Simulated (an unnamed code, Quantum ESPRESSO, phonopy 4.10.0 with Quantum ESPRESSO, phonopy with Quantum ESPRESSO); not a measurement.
# Calculated records

### RbBaIF2 (P4/mmm): converging finite-displacement phonons

It takes space group P4/mmm (No. 123, tetragonal). The conventional cell has a = 5.762 Å, b = 5.762 Å, c = 5.762 Å, α = 90.00°, β = 90.00°, γ = 90.00°. Rb has 8 F at 4.07 Å and 4 I at 4.07 Å nearest. Nearest to Ba lie 4 F at 2.88 Å and 2 I at 2.88 Å. Nearest to F lie 2 Ba at 2.88 Å. I has 2 Ba at 2.88 Å and 4 Rb at 4.07 Å nearest. Farther neighbours and most contacts between anions are not listed.

```yaml
method: DFT PBE, scalar-relativistic, plane waves, JTH PAW pseudopotentials (and 1 further level or step)
program: unnamed code, Quantum ESPRESSO 7.5 and phonopy 4.10.0 with Quantum ESPRESSO 7.5
settings_of_one_run: X PBE, P JTH PAW, cutoff 20 Ry, smearing width 0.002 Ry, 4×4×4 k-mesh, 1×1×1 supercell, displacement 0.02 Å, n displaced cells 4
notes: The structure was built from a prototype and need not be the compound’s stable phase. Every level has imaginary modes at the zone centre, so this structure is a saddle point. These are harmonic frequencies in the cell as listed, which was not relaxed: anharmonic shifts and linewidths are left out, and soft modes can hang on that cell. Spin-orbit coupling is left out, which can matter for the heavy elements here.
highest_and_lowest_optical_mode_quantum_espresso_pbe_jth_paw_20: 299 and -129 cm⁻¹
highest_and_lowest_optical_mode_quantum_espresso_pbe_jth_paw_30: 299 and -120 cm⁻¹
highest_and_lowest_optical_mode_quantum_espresso_pbe_jth_paw_40: 299 and -122 cm⁻¹
highest_and_lowest_optical_mode_quantum_espresso_pbe_jth_paw_50: 299 and -121 cm⁻¹
highest_optical_zone_centre_mode_no_lo_to_term_first_level: 299.0 cm⁻¹
```

No other member stays within 3 cm⁻¹ of the first run. With Quantum ESPRESSO PBE the optical modes of RbBaIF2 at the zone centre run from 129i to 299 cm⁻¹, so the structure is a saddle point at this level. Without the LO-TO term the highest polar mode is the transverse one.

Wall times in the study that this comes from, which may hold more runs than are used here (PBE, RbBaIF2, 5 atoms, k-mesh 4×4×4), all on 2 threads of Arm Neoverse V2, shared host:

| program | run | cutoff | supercell | runs | wall time |
| --- | --- | --- | --- | --- | --- |
| unnamed code | SCF | 420 eV | – | 1 | 3.6 s |

[Host names and launcher messages were left out of these logs when they were recorded.]

[Logs are printed without paths, hosts, clocks, repeated set-up lines and the standing remarks that a program may print on its own settings, such as how far it seeks lower states.]

[Hosts, paths, dates, database ids (printed as entryN), source tags and the programs' standing remarks are cut or masked in the printed files.]
